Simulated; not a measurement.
# Calculated records

```yaml
crystal:
  lattice:
    - [0.0, 2.4985, 2.4985]
    - [2.4985, 0.0, 2.4985]
    - [2.4985, 2.4985, 0.0]
  atoms:
    - { symbol: Sb, position: [0.0, 0.0, 0.0] }
    - { symbol: H, position: [0.75, 0.75, 0.75] }
    - { symbol: H, position: [0.25, 0.25, 0.25] }
kpoints:
  mp_grid: { grid: [9, 9, 9] }
scf:
  occupations: { method: fermi_dirac, width: 0.05 }
hamiltonian:
  xc: pbesol
  pseudopotentials: { kind: paw, paw: { folder: soft_1 }, xc_functional: pbe }
relax:
  f_tol: 0.015
  max_steps: 70
  cell: {}
output:
  forces: true
  stress: true
# title: SbH2, from a guessed structure to a relaxed one
# method: DFT, PBEsol, plane-wave PAW, files of the set soft_1, scalar-relativistic, no spin, cell and ions relaxed at zero pressure; PAW set soft_1
# program: unnamed code
# settings: cutoff 420 eV, 9×9×9 k-mesh, Fermi-Dirac occupations, smearing width 0.05 eV, PAW set soft 1
# cost: 1 run, 3.1 s in all on 4 threads of Arm Neoverse N1, shared host (the runs of this entry)
# notes: Spin-orbit coupling is left out, which can matter for elements this heavy.
# space group, relaxed: Fm-3m
# conventional cell: a = 5.207, b = 5.207, c = 5.207 Å; α = 90.0°, β = 90.0°, γ = 90.0°
# volume per atom: 11.76 Å³ (guess 10.40)
```

```yaml
crystal:
  lattice:
    - [1.829, -2.639, 0.0]
    - [1.829, 2.639, 0.0]
    - [0.0, 0.0, 5.049]
  atoms:
    - { symbol: Bi, position: [0.5, 0.5, 0.5] }
    - { symbol: Mo, position: [0.0, 0.0, 0.0] }
kpoints:
  mp_grid: { grid: [9, 9, 5] }
scf:
  occupations: { method: fermi_dirac, width: 0.05 }
hamiltonian:
  xc: pbe
  pseudopotentials: { kind: paw, paw: { folder: soft_1 } }
relax:
  f_tol: 0.015
  max_steps: 70
  cell: {}
output:
  forces: true
  stress: true
# title: BiMo: relaxing a made-up structure
# method: DFT, PBE, plane-wave PAW, files of the set soft_1, scalar-relativistic, no spin, cell and ions relaxed at zero pressure; PAW set soft_1
# program: unnamed code
# settings: cutoff 420 eV, 9×9×5 k-mesh, Fermi-Dirac occupations, smearing width 0.05 eV, PAW set soft 1
# cost: 1 run, 15 s in all on 4 threads of Arm Neoverse N1, shared host (the runs of this entry)
# notes: Spin-orbit coupling is left out, which can matter for elements this heavy. The runs have no spin, and magnetism wasn’t tested.
# space group, relaxed: Cmmm
# conventional cell: a = 3.475, b = 5.509, c = 4.496 Å; α = 90.0°, β = 90.0°, γ = 90.0°
# volume per atom: 21.52 Å³ (guess 24.37)
```

[Logs are printed without paths, hosts, clocks, repeated set-up lines and the standing remarks that a program may print on its own settings, such as how far it seeks lower states.]

[Hosts, paths, dates, database ids (printed as entryN), source tags and the programs' standing remarks are cut or masked in the printed files.]
